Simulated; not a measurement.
# The 2H-WSTe bilayer (2H stacking) under a gate

Wanted: Fermi level and gate voltage of the 2H-WSTe bilayer (2H stacking) as it is charged.

Main program and level: unnamed code; plane-wave DFT, PBE-D3(BJ), built-in PAW, in the first sound run; inputs show where later runs differ.

**1. Starting point**

The cell holds 6 atoms: 2 Te, 2 W and 2 S. Cell: a = 3.365 Å, b = 3.365 Å, c = 52.177 Å, α = 90.0°, β = 90.0°, γ = 120.0°. Regions: layer 1: 2H-WSTe, 3 atoms (1 Te, 1 W and 1 S); layer 2: 2H-WSTe, 3 atoms (1 Te, 1 W and 1 S). Vacuum lies along c.

**2. Relaxing the slab**

The starting cell is a guess, so the in-plane lattice and the atoms are relaxed first, with the slab cut off from its images along the normal.

Input file input.yaml:

```yaml
crystal:
  lattice:
    - [3.365, 0.0, 0.0]
    - [-1.6825, 2.9141754837, 0.0]
    - [0.0, 0.0, 52.1773003816]
  atoms:
    - { symbol: Te, position: [0.3333333333, 0.6666666667, 0.3986407853] }
    - { symbol: W, position: [0.0, 0.0, 0.4388139779] }
    - { symbol: S, position: [0.3333333333, 0.6666666667, 0.4698144598] }
    - { symbol: Te, position: [0.0, 0.0, 0.5301855402] }
    - { symbol: W, position: [0.3333333333, 0.6666666667, 0.5703587328] }
    - { symbol: S, position: [0.0, 0.0, 0.6013592147] }
  periodic: [true, true, false]
kpoints:
  mp_grid: { grid: [12, 12, 1] }
hamiltonian:
  xc: pbe
  dispersion: d3bj
scf:
  occupations: { method: fermi_dirac, width: 0.05 }
  convergence: { dr2_threshold: 1.0e-09 }
relax:
  f_tol: 0.004
  max_steps: 90
  cell: {}
output:
  write_potential: true
  write_density: true
  volumetric_format: npy
```

Command:

```bash
$ dft run input.yaml --threads 4 --pin off --max-ram 16384MiB --backend cpu --events-out ev --progress --plain --runs-dir out
```

Numbers of over 12 decimals in the logs are rounded to 6 here.

The program printed:

```text
Warning: relax.cell: scf.convergence.dr2_threshold = 1e-9 eV is looser than the 1.41701502635e-10 eV advised for a relaxation that steers and ends on the stress (1e-10 eV for each atom of the cell: 6, times the square of relax.cell.stress_2d_tol = 0.05 N/m over 20.6 Å (the atoms' height at the walk's start and 5 Å past either face), 2.430e-2 GPa, over a crystal's default 0.05). What an SCF threshold leaves in a stress goes as its square root, and in the free energy as the threshold itself, and one threshold admits the most on a small cell: [figures from the program's tests cut] Set scf.convergence.dr2_threshold to 1.41701502635e-10 eV or tighter. [rest of the remark cut]
Engine: dft, aarch64-unknown-linux-gnu
Pseudopotentials: kind: paw
Pseudopotential: Te, paw, valence charge 16, recommended cutoff 420 eV (normal), Te.paw
Pseudopotential: W, paw, valence charge 14, recommended cutoff 420 eV (normal), W.paw
Pseudopotential: S, paw, valence charge 6, recommended cutoff 420 eV (normal), S.paw
Functional definition: PBE
  parameter kappa = 0.804
  parameter beta = 0.066725
  exchange = pbe_x(kappa = kappa, mu = beta*pi^2/3)
  correlation = pbe_c(beta = beta)
Crystal: 6 atoms, lattice volume = 511.661 Å³
Basis set: ecut = 420 eV, 10087 PW (Γ), exchange–correlation on 48×48×720 points (8 copies of the dense FFT grid, shifted against one another)
Bands: 44, of which v1, the nominal top of the filled ones, is band 36 counted from 1 (35 counted from 0)
Symmetry: 6 space group operations
Space group: P3m1 (ITA 156), of the structure as read, at distance tolerance 8.0e-5 Å
k-points: 19 of 144 (time reversal used)
Non-local potential: Te, projectors of the file, l = 0: 2, l = 1: 2, l = 2: 2, l = 3: 2
Non-local potential: W, projectors of the file, l = 0: 3, l = 1: 2, l = 2: 2, l = 3: 1
Non-local potential: S, projectors of the file, l = 0: 2, l = 1: 2, l = 2: 2
PAW form: soft (Blöchl's): semilocal exchange-correlation on the pseudo side does not see the compensation charge
PAW one-centre angular grid: Te, 590 points (default); XC on 64 Gauss nodes
PAW one-centre angular grid: W, 590 points (default); XC on 64 Gauss nodes
PAW one-centre angular grid: S, 110 points (default); XC on 64 Gauss nodes
Initial density: superposition of atomic densities (neutral atoms: chi_scale 0, normalization atom), corrected by the library's trained network
Initial wavefunctions: pseudopotential atomic-orbital guess
Functional: x = pbe(κ = 0.804, μ = 0.219515), c = pbe(β = 0.066725)
SCF iter   1: F=—  HF=-36537.623035 eV  |F-HF|=—  |Δ(HF+E_count)|=         —  Δρ=3.27e-3  dr2=6.90e-1  ethr=1.77e-3  ⟨swp⟩=16.6  Hψ=5502  notcnv=0
preconditioner: auto → Resta (q_TF=auto, 1.968 Å⁻¹)  ε∞=2.8  [insulator: Δε(μ)=0.852 eV  Ē_g=7.339 eV  σ=0.050 eV  W_gap=1.00  n_scr=32 (ndim 8)  ℏωp=9.8 eV  f_vac=0.723  D(μ)=0.00/eV (n_scr^D=0)  ε∞_Penn≈2.8  vacuum switching on, ρ_ref=3.9e-3 e/Å³]
SCF iter   2: F=—  HF=-36537.998509 eV  |F-HF|=—  |Δ(HF+E_count)|=   3.75e-1  Δρ=1.57e-2  dr2=7.10e1  ethr=9.58e-4  ⟨swp⟩=4.2  Hψ=1626  notcnv=0  defer=37  recentre
preconditioner: auto → LDOS  [metal: Δε(μ)=0.014 eV  Ē_g=7.268 eV  σ=0.050 eV  W_gap=0.07  n_scr=32 (ndim 8)  ℏωp=9.8 eV  f_vac=0.723  D(μ)=8.22/eV (n_scr^D=28)  β→1.0]
SCF iter   3: F=—  HF=-36537.616755 eV  |F-HF|=—  |Δ(HF+E_count)|=   3.82e-1  Δρ=2.92e-3  dr2=6.26e-1  ethr=9.58e-4  ⟨swp⟩=3.8  Hψ=1466  notcnv=0  defer=17
SCF iter   4: F=—  HF=-36537.600756 eV  |F-HF|=—  |Δ(HF+E_count)|=   1.60e-2  Δρ=2.55e-3  dr2=4.95e-1  ethr=8.69e-4  ⟨swp⟩=1.8  Hψ=1111  notcnv=0  defer=15
SCF iter   5: F=—  HF=-36537.582065 eV  |F-HF|=—  |Δ(HF+E_count)|=   1.87e-2  Δρ=1.84e-3  dr2=2.98e-1  ethr=6.88e-4  ⟨swp⟩=1.9  Hψ=1008  notcnv=0  defer=17
SCF iter   6: F=—  HF=-36537.550330 eV  |F-HF|=—  |Δ(HF+E_count)|=   3.17e-2  Δρ=6.17e-4  dr2=2.24e-2  ethr=4.14e-4  ⟨swp⟩=4.3  Hψ=1477  notcnv=0  defer=29
SCF iter   7: F=—  HF=-36537.549105 eV  |F-HF|=—  |Δ(HF+E_count)|=   1.22e-3  Δρ=3.76e-4  dr2=4.69e-3  ethr=3.12e-5  ⟨swp⟩=3.0  Hψ=1425  notcnv=0  defer=23
SCF iter   8: F=—  HF=-36537.548918 eV  |F-HF|=—  |Δ(HF+E_count)|=   1.87e-4  Δρ=1.82e-4  dr2=5.21e-4  ethr=6.51e-6  ⟨swp⟩=2.6  Hψ=1146  notcnv=0  defer=23
SCF iter   9: F=—  HF=-36537.548977 eV  |F-HF|=—  |Δ(HF+E_count)|=   5.93e-5  Δρ=9.06e-5  dr2=6.90e-4  ethr=7.23e-7  ⟨swp⟩=3.0  Hψ=1406  notcnv=0  defer=23
SCF iter  10: F=—  HF=-36537.548958 eV  |F-HF|=—  |Δ(HF+E_count)|=   1.93e-5  Δρ=4.68e-5  dr2=4.75e-5  ethr=7.23e-7  ⟨swp⟩=2.6  Hψ=986  notcnv=0  defer=23
SCF iter  11: F=—  HF=-36537.548895 eV  |F-HF|=—  |Δ(HF+E_count)|=   6.35e-5  Δρ=2.23e-5  dr2=2.88e-5  ethr=6.60e-8  ⟨swp⟩=2.8  Hψ=1301  notcnv=0  defer=23
SCF iter  12: F=—  HF=-36537.548889 eV  |F-HF|=—  |Δ(HF+E_count)|=   5.75e-6  Δρ=1.10e-5  dr2=5.96e-6  ethr=4.01e-8  ⟨swp⟩=1.8  Hψ=976  notcnv=0  defer=23
SCF iter  13: F=—  HF=-36537.548767 eV  |F-HF|=—  |Δ(HF+E_count)|=   1.21e-4  Δρ=7.62e-6  dr2=4.30e-6  ethr=8.28e-9  ⟨swp⟩=2.1  Hψ=1097  notcnv=0  defer=23
SCF iter  14: F=—  HF=-36537.548767 eV  |F-HF|=—  |Δ(HF+E_count)|=   5.25e-8  Δρ=2.22e-6  dr2=2.05e-7  ethr=5.97e-9  ⟨swp⟩=1.6  Hψ=906  notcnv=0  defer=22
SCF iter  15: F=—  HF=-36537.548767 eV  |F-HF|=—  |Δ(HF+E_count)|=   1.96e-8  Δρ=1.02e-6  dr2=6.94e-9  ethr=2.85e-10  ⟨swp⟩=2.7  Hψ=1305  notcnv=0  defer=22
SCF iter  16: F=—  HF=-36537.548767 eV  |F-HF|=—  |Δ(HF+E_count)|=   1.09e-8  Δρ=4.88e-7  dr2=6.28e-9  ethr=9.63e-12  ⟨swp⟩=3.5  Hψ=1864  notcnv=0  defer=22
SCF iter  17: F=-36537.548767 eV  HF=-36537.548767 eV  |F-HF|=1.46e-10  |Δ(HF+E_count)|=  8.00e-11  Δρ=1.32e-7  dr2=3.79e-10  ethr=1.39e-12  ⟨swp⟩=11.7  Hψ=7475  notcnv=0
SCF 1 converged in 17 iterations: F = -36537.548767 eV  dr2 = 3.79e-10
  greatest PAW one-centre occupation: 1.000 electrons in one spin orbital (limit 2), on the W atom at site 4 (counted from 0), in its partial waves of l = 0
relax step   1: F+E_penalty+E_count = -36537.54876726 eV  Δ(F+E_penalty+E_count) = +0.000e0 eV  max|allowed force component| = 2.160e0 eV/Å  Δτ_max = 0.0000 Å  P = -12.243 N/m  Ω = 511.661 Å³  fix = [c, alpha, beta]  reactions: c -0.000 N/m  (17 SCF iters, accepted)
Crystal: 6 atoms, lattice volume = 503.129 Å³
Basis set: ecut = 420 eV, 9943 PW (Γ), exchange–correlation on 48×48×720 points (8 copies of the dense FFT grid, shifted against one another)
Initial density: handed on by an earlier stage of this run
Initial wavefunctions: those handed on with the density
iter 1 solved again at ethr=7.52e-4 eV; its pass at ethr=3.10e-3 eV (dr2=5.41e-1 eV) is discarded
[...]
SCF iter   9: F=—  HF=-36538.357094 eV  |F-HF|=—  |Δ(HF+E_count)|=   2.40e-6  Δρ=1.23e-5  dr2=6.77e-7  ethr=1.73e-8  ⟨swp⟩=3.2  Hψ=1336  notcnv=0  defer=25
SCF iter  10: F=—  HF=-36538.356969 eV  |F-HF|=—  |Δ(HF+E_count)|=   1.24e-4  Δρ=4.44e-6  dr2=3.45e-7  ethr=9.40e-10  ⟨swp⟩=3.7  Hψ=1850  notcnv=0  defer=25
SCF iter  11: F=—  HF=-36538.356969 eV  |F-HF|=—  |Δ(HF+E_count)|=   4.92e-9  Δρ=1.08e-6  dr2=5.23e-9  ethr=4.79e-10  ⟨swp⟩=2.9  Hψ=1208  notcnv=0  defer=25
SCF iter  12: F=—  HF=-36538.356969 eV  |F-HF|=—  |Δ(HF+E_count)|=   8.35e-9  Δρ=4.97e-7  dr2=4.11e-9  ethr=1.39e-12  ⟨swp⟩=15.2  Hψ=8025  notcnv=0
SCF iter  13: F=-36538.356969 eV  HF=-36538.356969 eV  |F-HF|=3.49e-10  |Δ(HF+E_count)|=  7.57e-10  Δρ=1.72e-7  dr2=2.98e-10  ethr=1.39e-12  ⟨swp⟩=10.9  Hψ=6650  notcnv=0
SCF 3 converged in 13 iterations: F = -36538.356969 eV  dr2 = 2.98e-10
relax step   3: F+E_penalty+E_count = -36538.35696945 eV  Δ(F+E_penalty+E_count) = -6.642e-2 eV  max|allowed force component| = 1.424e-1 eV/Å  Δτ_max = 0.1927 Å  P = -0.265 N/m  Ω = 498.452 Å³  energy of the carried Pulay correction = +6.169e-4 eV  fix = [c, alpha, beta]  reactions: c -0.000 N/m  (13 SCF iters, accepted)
[...]
relax step   4: F+E_penalty+E_count = -36538.35535569 eV  Δ(F+E_penalty+E_count) = +1.614e-3 eV  max|allowed force component| = 5.384e-2 eV/Å  Δτ_max = 0.1065 Å  P = +0.140 N/m  Ω = 499.756 Å³  energy of the carried Pulay correction = +5.552e-4 eV  fix = [c, alpha, beta]  (13 SCF iters, rejected (line search))
[...]
relax step   5: F+E_penalty+E_count = -36538.36023792 eV  Δ(F+E_penalty+E_count) = -3.268e-3 eV  max|allowed force component| = 1.432e-2 eV/Å  Δτ_max = 0.0346 Å  P = +0.050 N/m  Ω = 499.307 Å³  energy of the carried Pulay correction = +5.764e-4 eV  fix = [c, alpha, beta]  reactions: c +0.000 N/m  (11 SCF iters, accepted)
[...]
relax step   6: F+E_penalty+E_count = -36538.36035996 eV  Δ(F+E_penalty+E_count) = -1.220e-4 eV  max|allowed force component| = 3.287e-3 eV/Å  Δτ_max = 0.0115 Å  P = +0.013 N/m  Ω = 499.582 Å³  energy of the carried Pulay correction = +5.634e-4 eV  fix = [c, alpha, beta]  reactions: c +0.000 N/m  (10 SCF iters, accepted)
Initial wavefunctions: pseudopotential atomic-orbital guess (no wavefunctions were taken with the density)
iter 1 solved again at ethr=1.89e-7 eV; its pass at ethr=3.10e-3 eV (dr2=1.36e-4 eV) is discarded
SCF iter   1: F=—  HF=-36538.359939 eV  |F-HF|=—  |Δ(HF+E_count)|=         —  Δρ=1.90e-5  dr2=2.49e-7  ethr=1.89e-7  ⟨swp⟩=6.5  Hψ=9817  notcnv=0
preconditioner: auto → LDOS  [insulator: Δε(μ)=0.231 eV  Ē_g=7.946 eV  σ=0.050 eV  W_gap=0.76  n_scr=32 (ndim 8)  ℏωp=10.0 eV  f_vac=0.736  D(μ)=0.32/eV (n_scr^D=4)  ε∞_Penn≈2.6  β→1.0]
SCF iter   2: F=—  HF=-36538.359744 eV  |F-HF|=—  |Δ(HF+E_count)|=   1.96e-4  Δρ=3.05e-6  dr2=3.76e-8  ethr=3.46e-10  ⟨swp⟩=5.0  Hψ=2702  notcnv=0
SCF iter   3: F=—  HF=-36538.359744 eV  |F-HF|=—  |Δ(HF+E_count)|=   9.90e-9  Δρ=1.79e-6  dr2=1.28e-7  ethr=5.22e-11  ⟨swp⟩=3.1  Hψ=1868  notcnv=0
SCF iter   4: F=—  HF=-36538.359744 eV  |F-HF|=—  |Δ(HF+E_count)|=   9.61e-9  Δρ=1.09e-6  dr2=4.34e-8  ethr=5.22e-11  ⟨swp⟩=3.2  Hψ=1478  notcnv=0
SCF iter   5: F=—  HF=-36538.359744 eV  |F-HF|=—  |Δ(HF+E_count)|=   3.28e-9  Δρ=5.51e-7  dr2=8.06e-9  ethr=5.22e-11  ⟨swp⟩=1.9  Hψ=1008  notcnv=0
SCF iter   6: F=-36538.359744 eV  HF=-36538.359744 eV  |F-HF|=6.18e-10  |Δ(HF+E_count)|=  5.89e-10  Δρ=1.42e-7  dr2=3.79e-10  ethr=1.39e-12  ⟨swp⟩=15.8  Hψ=8051  notcnv=0
SCF 7 converged in 6 iterations: F = -36538.359744 eV  dr2 = 3.79e-10
relax step   7: F+E_penalty+E_count = -36538.35974353 eV  Δ(F+E_penalty+E_count) = +6.164e-4 eV  max|allowed force component| = 3.286e-3 eV/Å  Δτ_max = 0.0000 Å  P = +0.017 N/m  Ω = 499.582 Å³  fix = [c, alpha, beta]  reactions: c +0.000 N/m  stress off target by 1.69e-2 N/m on what of the cell is left free  SCF on the basis re-selected at this cell (its energy is not comparable with the rows above)  (6 SCF iters)
basis re-selected at this cell: Δ(F+E_penalty+E_count) = +6.164e-4 eV, ΔP = +0.004 N/m vs the last step (what re-selecting the basis moved, of the pressure what is left beyond the Pulay correction that the steps carried, after the strain that the cell walked since its last selection, with what the two solves' SCF thresholds leave and, on support functions, any second-order correction that the steps lacked; it is no m [...]
WARN: The output density's exchange-correlation potential varies sharply where the density is thin. Do not read a vacuum level from v_tot or v_xc, or from such a field of the output density. On a cell that repeats whose density bears no net charge and no dipole along the vacuum's axis use v_es (v_loc + v_h of the components); under efield.dipole_correction with no amplitude use v_es + v_field, which holds any externa [...]
SCF converged after 6 iterations
Free energy (F): -36538.359744 eV
Harris-Foulkes:  -36538.359744 eV  (|F-HF|=6.18e-10)
Internal energy: -36538.356181 eV  (E = F + TS)
E sigma→0 (E₀):  -36538.357962 eV
Entropy (-TS):   -0.003563 eV (-0.594 meV/atom)
Fermi energy:    -4.376923 eV
--- Per-component energies (eV) ---
  E_band       = -2037.915096
  E_kinetic    = 1480.554938
  E_local      = -445523.613761  (includes V_loc(G=0)·N_el)
  E_nonlocal   = -561.019523
  E_hartree    = 222225.702038
  E_xc         = -978.586771
  E_vxc        = -863.477854  (∫ρ·V_xc dr)
  E_paw        = -27651.503872  (= ΣΔE_a)
  E_vpaw       = -1021.766453  (= ΣTr[D̂ρ^β])
  E_aug_tail   = -0.000493  (compensation charges beyond the density's cutoff)
  E_ewald      = 214472.637552
  E_disp       = -2.526288  (pairwise vdW)
  E_smearing   = -0.003563  (= −TS)
  E_closure    = -0.000000  (closes the sum)
  Σ components = -36538.359744   (vs F -36538.359744, Δ=0.00e0)
--- Forces (eV/Å), atoms counted from 1 ---
  atom   1  Te    -0.00000000     0.00000000     0.00115245
  atom   2  W      0.00000000    -0.00000000    -0.00328633
  atom   3  S     -0.00000000     0.00000000     0.00108293
  atom   4  Te     0.00000000    -0.00000000     0.00099655
  atom   5  W      0.00000000     0.00000000    -0.00189062
  atom   6  S      0.00000000     0.00000000     0.00194471
  max |Σ_I F_I| component: 3.23e-7 eV/Å
--- 2D stress c σ (N/m, compression-positive) ---
        0.016891      -0.000000       0.000000
        0.000000       0.016891       0.000000
        0.000000       0.000000       0.000000
  P = ½ c Tr σ = 0.0169 N/m
--- Band table (eV; the first three rows and the last of 19) ---
  k-point 0: bands = [... 32 lower, -5.3216, -5.3216, -5.1658, -4.4448, -2.8698, -2.8698, -1.9657, -1.7595, ... 4 higher]
  k-point 1: bands = [... 32 lower, -5.6035, -5.4214, -5.2043, -4.5119, -2.9150, -2.8014, -2.4130, -1.8731, ... 4 higher]
  k-point 2: bands = [... 32 lower, -6.1175, -5.6352, -5.5766, -4.7674, -3.4582, -2.8798, -2.7815, -2.2471, ... 4 higher]
  k-point 18: bands = [... 32 lower, -7.6627, -6.6892, -5.8474, -4.7809, -4.1549, -3.2194, -3.0629, -2.2372, ... 4 higher]
  the weakly bound empty levels are not read free of the cell's end (no_gap_told)
--- Relaxed structure (6 steps of the walk, 5 accepted, 1 SCFs on fresh bases) ---
  F+E_penalty+E_count = -36538.35974353 eV   max|allowed force component| = 3.286e-3 eV/Å   (the final SCF, on the basis selected at the relaxed cell)
  cell:  # Å, volume = 499.5823 Å³
    - [3.325044, 0, 0]
    - [-1.662522, 2.879573, 0]
    - [0, 0, 52.1773003816]
  atoms:
    - { symbol: Te, position: [0.333333, 0.666667, 0.405457] }
    - { symbol: W, position: [3.945711869632005e-18, -2.775557561562892e-17, 0.442252] }
    - { symbol: S, position: [0.333333, 0.666667, 0.470767] }
    - { symbol: Te, position: [-7.760568165301398e-19, -2.775557561562892e-17, 0.529509] }
    - { symbol: W, position: [0.333333, 0.666667, 0.566343] }
    - { symbol: S, position: [-7.477982795128938e-18, -2.7755575615628914e-17, 0.594843] }
```

Elapsed: 1.8 min, on 4 threads of Arm Neoverse V1, shared host; peak memory 1.1 GiB.

The steps of the relaxation:

| step | energy less that of the first step (eV) | largest force component (eV/Å) | volume (Å³) |
| --- | --- | --- | --- |
| 1 | 0.0000 | 2.1596 | 511.66 |
| 2 | -0.7418 | 0.8967 | 503.13 |
| 3 | -0.8082 | 0.1424 | 498.45 |
| 4 | -0.8066 | 0.0538 | 499.76 |
| 5 | -0.8115 | 0.0143 | 499.31 |
| 6 | -0.8116 | 0.0033 | 499.58 |
| 7* | -0.8110 | 0.0033 | 499.58 |

Relaxation steps marked * repeat the geometry before them on a plane-wave basis chosen anew for their cell, so energy and pressure can jump there. Relaxation step 4 was tried and not accepted.

Forces are held to the 6 operations that the run works with; a distortion that breaks them can't arise in this run.

| cell as run | before | after | change |
| --- | --- | --- | --- |
| a (Å) | 3.365 | 3.325 | -1.2 % |
| b (Å) | 3.365 | 3.325 | -1.2 % |

The atoms that moved most (Å, along periodic axes as changes of fractional coordinates times the final cell, across vacuum about the mean position):

| atom | dx | dy | dz | length |
| --- | --- | --- | --- | --- |
| Te1 | 0.000 | 0.000 | 0.356 | 0.356 |
| S6 | 0.000 | 0.000 | -0.340 | 0.340 |
| W5 | 0.000 | 0.000 | -0.210 | 0.210 |
| W2 | 0.000 | 0.000 | 0.179 | 0.179 |
| S3 | 0.000 | 0.000 | 0.050 | 0.050 |
| Te4 | 0.000 | 0.000 | -0.035 | 0.035 |

The relaxed structure:

```xyz
6
Lattice="3.3250 0.0000 0.0000 -1.6625 2.8796 0.0000 0.0000 0.0000 52.1773" Properties=species:S:1:pos:R:3
Te    0.0000    1.9197   21.1557
W     0.0000    0.0000   23.0755
S     0.0000    1.9197   24.5634
Te    0.0000    0.0000   27.6284
W     0.0000    1.9197   29.5503
S     0.0000    0.0000   31.0373
```

This step gave:

| Quantity | Value |
| --- | --- |
| energy at zero smearing | -36538.3580 eV |

The lattice constant a goes from 3.365 to 3.325 Å.

[end of part 1 of 3]

[Logs are printed without paths, hosts, clocks, repeated set-up lines and the standing remarks that a program may print on its own settings, such as how far it seeks lower states.]

[Hosts, paths, dates, database ids (printed as entryN), source tags and the programs' standing remarks are cut or masked in the printed files.]

[Maps of the electrostatic potential energy from the program leave out the sawtooth potential of an applied field or a dipole correction, so their vacuum need not be flat; planar profiles and work functions include it.]
